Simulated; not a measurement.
Computed results, one entry a study.

```json
{"subject": "Tetragonal AgI monolayer in a perpendicular field", "lattice_ang": [[4.3263, 0.0, 0.0], [0.0, 4.3263, 0.0], [0.0, 0.0, 21.8617]], "atoms": [["I", 0.5, 0.0, 0.4117], ["Ag", 1.0, 1.0, 0.5], ["Ag", 0.5, 0.5, 0.5], ["I", 0.0, 0.5, 0.5883]], "method": "plane-wave DFT, PBE-D3(BJ), built-in PAW (set soft_1); PAW set soft_1 (and 1 further level or step)", "program": "unnamed code", "settings_of_one_run": "cutoff 420 eV, 10×10×1 k-mesh, smearing width 0.02585 eV, 1 layers, stack tetragonal AgI monolayer, PAW set soft 1", "cost": "4 runs, 3.8 min in all on 2 threads of Arm Neoverse V2, shared host (the runs of this entry)", "notes": "The program’s warnings: xc potential rough in thin density. Semilocal functionals give gaps that are too small, and excitons are not included. Spin-orbit coupling is left out, which matters for the bands of elements this heavy.", "results": {"gap_without_field": "2.07 eV", "ionisation_energy_upper_face": "5.62 eV", "electron_affinity_upper_face": "3.56 eV", "equivalent_conductor_thickness_atoms_held": "5.68 Å"}}
```

[Logs are printed without paths, hosts, clocks, repeated set-up lines and the standing remarks that a program may print on its own settings, such as how far it seeks lower states.]

[Hosts, paths, dates, database ids (printed as entryN), source tags and the programs' standing remarks are cut or masked in the printed files.]

[Maps of the electrostatic potential energy from the program leave out the sawtooth potential of an applied field or a dipole correction, so their vacuum need not be flat; planar profiles and work functions include it.]
